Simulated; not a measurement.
# Stack of 1T-ZnBr2 under Ga2Se2, shifted by two thirds of the diagonal in a perpendicular field, part 2 of 2

What dipole does a perpendicular field induce in the stack of 1T-ZnBr2 under Ga2Se2, shifted by two thirds of the diagonal, and does the gap follow? A positive field points along +c.

Plane-wave DFT, PBE-D3(BJ), built-in PAW.

So far. Step 2 (Relaxation): The lattice constant a goes from 3.568 to 3.761 Å.

**3. Single point, field 0, start network**

A sawtooth potential applies the field, turning back in the middle of the vacuum. With the dipole correction the typed value is the field outside the slab. The induced dipole is small, so the SCF threshold is tight.

The cell differs from the one that the last finished run ended in (c 52.046 → 29.002 Å).

The input, input.yaml:

```yaml
crystal:
  lattice:
    - [3.7612177692, 0.0, 0.0]
    - [-1.8806088846, 3.2573101373, 0.0]
    - [0.0, 0.0, 29.00211936]
  atoms:
    - { symbol: Br, position: [0.6666666667, 0.3333333333, 0.3103221488] }
    - { symbol: Zn, position: [0.0, 0.0, 0.3615595937] }
    - { symbol: Br, position: [0.3333333333, 0.6666666667, 0.412609313] }
    - { symbol: Se, position: [0.0, 0.0, 0.5237792062] }
    - { symbol: Ga, position: [0.6666666667, 0.3333333333, 0.5645340025] }
    - { symbol: Ga, position: [0.6666666667, 0.3333333333, 0.648803506] }
    - { symbol: Se, position: [0.0, 0.0, 0.6896778512] }
kpoints:
  mp_grid: { grid: [18, 18, 1] }
  band_path:
    path: [[0, 0, 0], [0.5, 0, 0], [0.33333333, 0.33333333, 0], [0, 0, 0]]
    npoints: 16
hamiltonian:
  xc: pbe
  dispersion: d3bj
scf:
  occupations: { method: fermi_dirac, width: 0.02585 }
  convergence: { dr2_threshold: 1.0e-10 }
efield:
  axis: 3
  dipole_correction: true
  ramp_position: 0.97
  ramp_width: 0.06
  amplitude: 0
output:
  dos: { projected: true, e_range: [-6, 5] }
  write_potential: true
  write_density: true
  volumetric_format: npy
  elf: true
```

Launch:

```
$ dft run input.yaml --threads 4 --pin off --max-ram 6144MiB --backend cpu --events-out ev --progress --plain --runs-dir out
```

Numbers of over 12 decimals in the logs are rounded to 6 here.

Output:

```text
[...]
Crystal: 7 atoms, lattice volume = 355.318 Å³
Basis set: ecut = 420 eV, 7009 PW (Γ)
Bands: 51, of which v1, the nominal top of the filled ones, is band 42 counted from 1 (41 counted from 0)
Symmetry: 6 space group operations
[...]
k-points: 37 of 324 (time reversal used)
[...]
SCF iter   1: F=—  HF=-27396.096062 eV  |F-HF|=—  |Δ(HF+E_count)|=         —  Δρ=1.11e-3  dr2=2.77e-2  ethr=1.77e-3  p=0.033 e·Å  D=1.66e-2 V/Å  ΔV_dip=-0.48 eV  dr2_dipole=6.17e-3  V_vac-E_F(+/−)=4.79/5.27 eV  ⟨swp⟩=11.5  Hψ=9255  notcnv=0  defer=14
efield: sawtooth ramp at fractional position 0.9700 (set: `efield.ramp_position`, or a place that a band, a saddle search or an elastic batch's reference lends), width 0.0600; the density the first Hamiltonian is built on has a dipole p = 0.033 e·Å; the dipole correction subtracts the counter field D = 1.66e-2 V/Å, which shifts the + side's vacuum level by -0.48 eV against the − side's; the planar-averaged density in the ramp window peaks in size at 1.5e-5 e/Å³
[...]
SCF iter   2: F=—  HF=-27396.091279 eV  |F-HF|=—  |Δ(HF+E_count)|=   4.78e-3  Δρ=8.26e-4  dr2=6.85e-3  ethr=3.30e-5  p=-0.000 e·Å  D=-1.05e-4 V/Å  ΔV_dip=0.00 eV  dr2_dipole=2.32e-4  V_vac-E_F(+/−)=4.82/4.82 eV  ⟨swp⟩=3.1  Hψ=3628  notcnv=0  defer=123
[...]
SCF iter  12: F=-27396.089508 eV  HF=-27396.089508 eV  |F-HF|=2.55e-11  |Δ(HF+E_count)|=  2.80e-10  Δρ=9.05e-8  dr2=4.70e-11  ethr=1.00e-12  p=-0.005 e·Å  D=-2.67e-3 V/Å  ΔV_dip=0.08 eV  dr2_dipole=2.56e-12  V_vac-E_F(+/−)=4.76/4.68 eV  ⟨swp⟩=13.5  Hψ=6886  notcnv=0
SCF 1 converged in 12 iterations: F = -27396.089508 eV  dr2 = 4.70e-11
[...]
NSCF: frozen V_eff on 49 k-points
efield: sawtooth ramp at fractional position 0.9700 (kept from the solve that this one continues, or follows in the run), width 0.0600; the density the first Hamiltonian is built on has a dipole p = -0.005 e·Å; the dipole correction subtracts the counter field D = -2.67e-3 V/Å, which shifts the + side's vacuum level by +0.08 eV against the − side's; the planar-averaged density in the ramp window peaks in size at 1.4e-5 e/Å³
WARN: The output density's exchange-correlation potential varies sharply where the density is thin. Do not read a vacuum level from v_tot or v_xc, or from such a field of the output density. On a cell that repeats whose density bears no net charge and no dipole along the vacuum's axis use v_es (v_loc + v_h of the components); under efield.dipole_correction with no amplitude use v_es + v_field, which holds any externa [...]
SCF converged after 12 iterations
Free energy (F): -27396.089508 eV
[...]
Internal energy: -27396.089508 eV  (E = F + TS)
E sigma→0 (E₀):  -27396.089508 eV
Fermi energy:    0.946934 eV
Dipole field:    D = -0.002671 V/Å  (p = -0.005246 e·Å, saw-weighted, corrected)
Work function:   Φ+ = 4.7615 eV   Φ− = 4.6840 eV
Levels:          The Fermi level and band energies are counted from a zero that moves with the ramp; work functions are not
[...]
--- Band table (eV; the first three rows and the last of 37) ---
  k-point 0: bands = [... 38 lower, -0.6382, -0.5091, -0.5091, -0.1633, 1.8752, 2.4951, 2.9457, 4.1586, ... 5 higher]
  k-point 1: bands = [... 38 lower, -0.7760, -0.6928, -0.5572, -0.1118, 2.1055, 2.6181, 3.1705, 4.3125, ... 5 higher]
  k-point 2: bands = [... 38 lower, -1.2983, -0.8416, -0.6893, -0.0711, 2.5423, 2.8903, 3.5294, 4.3450, ... 5 higher]
  k-point 36: bands = [... 38 lower, -2.0102, -2.0052, -1.6510, -1.5235, 2.4735, 2.9068, 3.2187, 4.5742, ... 5 higher]
```

The job ended after 70 s (4 threads of Intel Xeon at 2.50GHz (Skylake/Cascade Lake), shared host; peak memory 1.2 GiB).

The column dr2 measures how far the density is from self-consistency, as an energy; F and HF (Harris–Foulkes) agree once it is small.

Numbers from this step:

| Property | Result |
| --- | --- |
| gap on the k-mesh | 1.944 eV |
| dipole along the normal | -0.005246 e·Å |
| gap along the path | 1.941 eV |
| smallest direct gap along the path | 2.038 eV |
| step between the vacuum levels | 0.07745 eV |
| ionisation energy, upper face | 5.774 eV |
| electron affinity, upper face | 3.833 eV |
| ionisation energy, lower face | 5.697 eV |
| gap, the smaller of path and mesh | 1.941 eV |

Running mean over a fixed 2.8 Å (it still follows the layers) of the planar mean; the ramp of the sawtooth is left out. Table of electron's electrostatic potential energy less the Fermi level by z:

```tsv
z (Å)	electron's electrostatic potential energy less the Fermi level (eV)
3.5	4.68
4.0	4.68
4.5	4.68
5.0	4.68
5.5	4.68
6.0	4.65
6.5	4.53
7.0	3.93
7.5	1.92
8.0	-0.678
8.5	-2.50
9.0	-4.26
9.5	-5.96
10.0	-6.41
10.5	-6.25
11.0	-6.44
11.5	-5.92
12.0	-4.20
12.5	-2.53
13.0	-1.02
13.5	0.464
14.0	0.828
14.5	-0.590
15.0	-2.38
15.5	-3.78
16.0	-3.99
16.5	-3.17
17.0	-2.47
17.5	-2.05
18.0	-2.25
18.5	-2.84
19.0	-3.70
19.5	-4.02
20.0	-2.94
20.5	-1.19
21.0	0.857
21.5	2.56
22.0	3.91
22.5	4.57
23.0	4.72
23.5	4.75
24.0	4.76
24.5	4.76
25.0	4.76
25.5	4.76
```

The density of states has structure finer than the step of the table below, so its rows give means over 0.25 eV, whole bins alone (the curve runs from -6 to 2.9 eV). Peaks (eV: height): -5.920: 4.75, -4.370: 8.29, -3.960: 9.86, -3.050: 11.7, -2.800: 16.5, -2.550: 32.2, 1.940: 8.73.

Density of states against energy, zero at the Fermi level of the run, which the smearing sets inside the gap; means over each step:

```tsv
energy (eV)	density of states (states/eV a cell)
-5.75	0.875
-5.50	2.02
-5.25	2.60
-5.00	1.87
-4.75	2.53
-4.50	4.15
-4.25	5.54
-4.00	6.46
-3.75	4.30
-3.50	4.62
-3.25	6.96
-3.00	8.10
-2.75	9.51
-2.50	11.4
-2.25	3.65
-2.00	2.50
-1.75	2.10
-1.50	1.32
-1.25	1.13
-1.00	1.03
-0.75	0
-0.50	0
-0.25	0
0.00	0
0.25	0
0.50	0
0.75	0
1.00	0.213
1.25	1.39
1.50	3.71
1.75	5.12
2.00	6.63
2.25	4.49
2.50	1.81
2.75	0.209
```

Projected DOS per atom over height of the atomic layer and energy from the Fermi level. Layers: Br Zn Br Se Ga Ga Se from below.

Ten even steps from '0' (0.00 states/eV) to '9' (2.65 states/eV), each cell a mean:
```
0000000
0002332
1512332
0201221
0000000
0000000
0000000
0000000
0000000
0001001
0001001
0002112
0003113
8086217
9085115
4044114
5052112
5053223
3032111
2020000
3030000
1120000
```
Columns: height of the atomic layer (Å) from 9 to 20.0 (not evenly spaced); rows upwards: energy from the Fermi level (eV) from -5.96 to 2.86.

The electronic bands at the labelled points (eV, zero at the Fermi level of the run, which the smearing sets inside the gap):

```tsv
point	band 39	band 40	band 41	band 42	band 43	band 44	band 45	band 46
Γ	-1.59	-1.46	-1.46	-1.11	0.93	1.55	2.00	3.21
halfway	-2.45	-2.33	-2.13	-1.21	1.77	1.95	2.10	4.00
M	-2.69	-2.69	-2.53	-2.29	1.06	1.26	1.39	3.35
halfway	-2.99	-2.83	-2.52	-2.34	1.57	1.88	1.98	3.52
K	-2.96	-2.95	-2.60	-2.47	1.53	1.96	2.27	3.63
halfway	-2.90	-2.76	-2.56	-1.27	2.13	2.42	2.54	3.40
Γ	-1.59	-1.46	-1.46	-1.11	0.93	1.55	2.00	3.21
```

ELF in the ca plane at fractional y = 0.333, with atoms of Br and Ga within 0.2 Å of it. It is the smooth field of the valence electrons, not physical close to the nuclei.

Values, 6 rows by 16 columns, each cell a mean:
```
0.01 0.21 0.72 0.82 0.57 0.13 0.31 0.14 0.08 0.36 0.30 0.32 0.47 0.25 0.39 0.23
0.03 0.34 0.84 0.23 0.70 0.09 0.03 0.01 0.01 0.14 0.14 0.22 0.47 0.08 0.20 0.05
0.02 0.32 0.83 0.44 0.70 0.09 0.08 0.03 0.02 0.17 0.16 0.25 0.48 0.12 0.22 0.07
0.01 0.14 0.59 0.78 0.44 0.18 0.47 0.24 0.12 0.47 0.39 0.30 0.40 0.30 0.50 0.34
0.00 0.01 0.09 0.19 0.14 0.29 0.77 0.44 0.24 0.67 0.56 0.16 0.09 0.38 0.66 0.63
0.00 0.03 0.20 0.37 0.19 0.27 0.73 0.41 0.22 0.64 0.54 0.20 0.16 0.38 0.65 0.58
```
Columns run along c (16.0 Å, from fractional 0.19 to 0.74 of the cell), rows up along a (3.8 Å). Atoms in or near the plane, at fractional coordinates: Br at (0.31, 0.67), Ga at (0.56, 0.67), Ga at (0.65, 0.67).

Valence density in the ca plane at fractional y = 0.333, with atoms of Br and Ga within 0.2 Å of it. It is the smooth field of the valence electrons, not physical close to the nuclei.

Ten steps, logarithmic in the rise over the least value, from '0' (0 e/Å³) to '9' (26 e/Å³), each cell a mean:
```
00000001222210000000000000111111101111111000
00000012333321000000000000012453111355210000
00000013322321000000000000014896222599510000
00000013322321000000000000014996222599520000
00000012333321000000000000012564212366310000
00000001222210000000000000111221111122111000
00000000111110111111000001111110000011111100
00000000000001111221000001111100000001111100
00000000000001111221000001111100000001111110
00000000011111111111000001111110000001111100
```
Columns run along c (16.0 Å, from fractional 0.19 to 0.74 of the cell), rows up along a (3.8 Å). Atoms in or near the plane, at fractional coordinates: Br at (0.31, 0.67), Ga at (0.56, 0.67), Ga at (0.65, 0.67).

Electrostatic potential energy in the ca plane at fractional y = 0.333, with atoms of Br and Ga within 0.2 Å of it. With pseudopotentials it is smooth inside the atoms' cores, unlike the true potential.

Ten even steps from '0' (-36 eV) to '9' (6 eV), each cell a mean:
```
99999998766888999999999999987667898766788999
99999997200489999999999999975334687433478999
99999984000069999999999999863333575333368999
99999984000069999999999999863333575333368999
99999996100379999999999999974334687433478999
99999998755789999999999999987656898765788999
99999999988888888889999999888888999888888899
99999999999988888888999998778999999999887899
99999999999988888888999998778999999999877899
99999999999888888889999998888889999988888899
```
Columns run along c (16.0 Å, from fractional 0.19 to 0.74 of the cell; values clipped at the 3rd and 97th percentile), rows up along a (3.8 Å). Atoms in or near the plane, at fractional coordinates: Br at (0.31, 0.67), Ga at (0.56, 0.67), Ga at (0.65, 0.67).

The gap is 1.94 eV, with the valence edge 5.77 eV and the conduction edge 3.83 eV under the upper vacuum level.

**4. Atoms held, field 0.1 V/Å**

input.yaml, as its differences from that of step 3:

```diff
@@ -27,7 +27,6 @@
   dipole_correction: true
-  ramp_position: 0.97
-  ramp_width: 0.06
-  amplitude: 0
+  ramp_position: 0.9621
+  ramp_width: 0.0759
+  amplitude: 0.1
 output:
-  dos: { projected: true, e_range: [-6, 5] }
   write_potential: true
@@ -35,2 +34 @@
   volumetric_format: npy
-  elf: true
```

Output:

```text
[...]
Crystal: 7 atoms, lattice volume = 355.318 Å³
Basis set: ecut = 420 eV, 7009 PW (Γ)
Bands: 51, of which v1, the nominal top of the filled ones, is band 42 counted from 1 (41 counted from 0)
Symmetry: 6 space group operations
[...]
k-points: 37 of 324 (time reversal used)
[...]
k-point 0: bands = [... 38 lower, -0.5734, -0.4306, -0.4306, -0.0965, 1.9037, 2.4656, 3.0147, 4.0837, ... 5 higher]
  k-point 1: bands = [... 38 lower, -0.7006, -0.6277, -0.4791, -0.0445, 2.1208, 2.6006, 3.2408, 4.2367, ... 5 higher]
  k-point 2: bands = [... 38 lower, -1.2356, -0.7759, -0.6121, -0.0030, 2.5230, 2.9076, 3.6004, 4.4171, ... 5 higher]
  k-point 36: bands = [... 38 lower, -2.0878, -2.0679, -1.5845, -1.4504, 2.5449, 2.8352, 3.2891, 4.6440, ... 5 higher]
[key lines of the parts left out:]
SCF converged after 15 iterations
Free energy (F): -27396.092832 eV
Fermi energy:    0.990487 eV
Dipole field:    D = 0.036531 V/Å  (p = 0.071732 e·Å, saw-weighted, corrected)
```

It took 82 s on 4 threads; peak memory 1.2 GiB.

The dipole is 0.0717 e·Å, 0.0770 e·Å from its value without field, and the gap 1.901 eV.

**5. Atoms held, field -0.1 V/Å**

input.yaml, as its differences from that of step 4:

```diff
@@ -29,3 +29,3 @@
   ramp_width: 0.0759
-  amplitude: 0.1
+  amplitude: -0.1
 output:
```

Output:

```text
[...]
Crystal: 7 atoms, lattice volume = 355.318 Å³
Basis set: ecut = 420 eV, 7009 PW (Γ)
Bands: 51, of which v1, the nominal top of the filled ones, is band 42 counted from 1 (41 counted from 0)
Symmetry: 6 space group operations
[...]
k-points: 37 of 324 (time reversal used)
[...]
k-point 0: bands = [... 38 lower, -0.7081, -0.5844, -0.5844, -0.2310, 1.8322, 2.5342, 2.8786, 4.2321, ... 5 higher]
  k-point 1: bands = [... 38 lower, -0.8471, -0.7628, -0.6322, -0.1800, 2.0701, 2.6516, 3.1007, 4.3851, ... 5 higher]
  k-point 2: bands = [... 38 lower, -1.3340, -0.9118, -0.7637, -0.1397, 2.5294, 2.9014, 3.4583, 4.2681, ... 5 higher]
  k-point 36: bands = [... 38 lower, -1.9424, -1.9398, -1.7114, -1.5960, 2.4009, 2.9775, 3.1470, 4.5035, ... 5 higher]
[key lines of the parts left out:]
SCF converged after 15 iterations
Free energy (F): -27396.093879 eV
Fermi energy:    0.891317 eV
Dipole field:    D = -0.041853 V/Å  (p = -0.082184 e·Å, saw-weighted, corrected)
```

It took 75 s on 4 threads; peak memory 1.2 GiB; 4.7 min of CPU time.

The dipole is -0.0822 e·Å, -0.0769 e·Å from its value without field, and the gap 1.967 eV.

**6. Response, atoms held**

This step: plane-wave DFT, PBE-D3(BJ), built-in PAW; response to a field along the normal, atoms held.

The dipoles give the slope, and the difference of two potentials shows where the field is screened.

Numbers from this step:

```yaml
equivalent_conductor_thickness_p_eps_0ae: 11.37 Å
distance_between_the_outer_atoms: 11.00 Å
```

Dipole of the cell against applied field:

```tsv
applied field (V/Å)	dipole of the cell (e·Å)
-0.1000	-0.0822
0.0000	-0.00525
0.1000	0.0717
```

Local field over the applied field, running mean. From the potentials at -0.1 and 0.1 V/Å; running mean over 2.8 Å. Local field over applied field against z:

```tsv
z (Å)	local field over applied field
5	0.997
6	0.969
7	0.812
8	0.510
9	0.247
10	0.148
11	0.148
12	0.228
13	0.353
14	0.350
15	0.190
16	0.0795
17	0.0884
18	0.0963
19	0.0736
20	0.168
21	0.456
22	0.774
23	0.954
24	0.994
```

Electrons, planar mean, per unit field. Table of induced electron density by z:

```tsv
z (Å)	induced electron density (e/Å³ per V/Å)
4.5	2.7e-6
5.0	9.6e-6
5.5	3.3e-5
6.0	1.1e-4
6.5	3.4e-4
7.0	9.4e-4
7.5	0.00226
8.0	0.00358
8.5	0.00208
9.0	8.8e-4
9.5	-3.3e-4
10.0	-0.00138
10.5	4.4e-5
11.0	0.00139
11.5	2.5e-4
12.0	-8.5e-4
12.5	-0.00201
13.0	-0.00249
13.5	-1.8e-4
14.0	0.00226
14.5	0.00248
15.0	0.00116
15.5	4.8e-4
16.0	-4.4e-4
16.5	-0.00122
17.0	4.7e-4
17.5	2.0e-4
18.0	-6.7e-4
18.5	6.5e-4
19.0	9.2e-4
19.5	-2.8e-4
20.0	-8.5e-4
20.5	-0.00190
21.0	-0.00351
21.5	-0.00255
22.0	-0.00120
22.5	-4.8e-4
23.0	-1.8e-4
23.5	-6.3e-5
24.0	-2.2e-5
24.5	-6.9e-6
```

The smaller of the gaps on the path and on the k-mesh, counted as 0 under 0.03 eV. The gap by applied field:

```tsv
applied field (V/Å)	gap (eV)
-0.1000	1.97
0.0000	1.94
0.1000	1.90
```

By hand: between -0.1 and 0.1 V/Å the dipole changes by 0.1539 e·Å, a slope of 0.7696 e·Å²/V. A perfect conductor of thickness t has p = ε₀AEt, so t = 180.95 × 0.7696 / 12.251 = 11.37 Å (e/ε₀ = 180.95 V·Å, A in Å²).

The induced dipole is that of a conductor 11.37 Å thick.

**7. What came out**

```
gap without field                          : 1.94 eV
ionisation energy, upper face              : 5.77 eV
electron affinity, upper face              : 3.83 eV
step between the vacuum levels             : 0.0775 eV
equivalent conductor thickness, atoms held : 11.4 Å
```

What this shows: The induced dipole equals that of a perfect conductor 11.37 Å thick, while the outer atoms lie 11.00 Å apart; an out-of-plane ε follows only once a thickness t is chosen, by 1 − 1/ε = 11.37 Å / t. The two faces differ: the vacuum level above lies 0.08 eV higher than the one below. The gap goes from 1.94 eV to 1.97 eV at -0.1 V/Å. Semilocal functionals give gaps that are too small, and excitons are not included. Spin-orbit coupling is left out.

[Logs are printed without paths, hosts, clocks, repeated set-up lines and the standing remarks that a program may print on its own settings, such as how far it seeks lower states.]

[Hosts, paths, dates, database ids (printed as entryN), source tags and the programs' standing remarks are cut or masked in the printed files.]

[Maps of the electrostatic potential energy from the program leave out the sawtooth potential of an applied field or a dipole correction, so their vacuum need not be flat; planar profiles and work functions include it.]
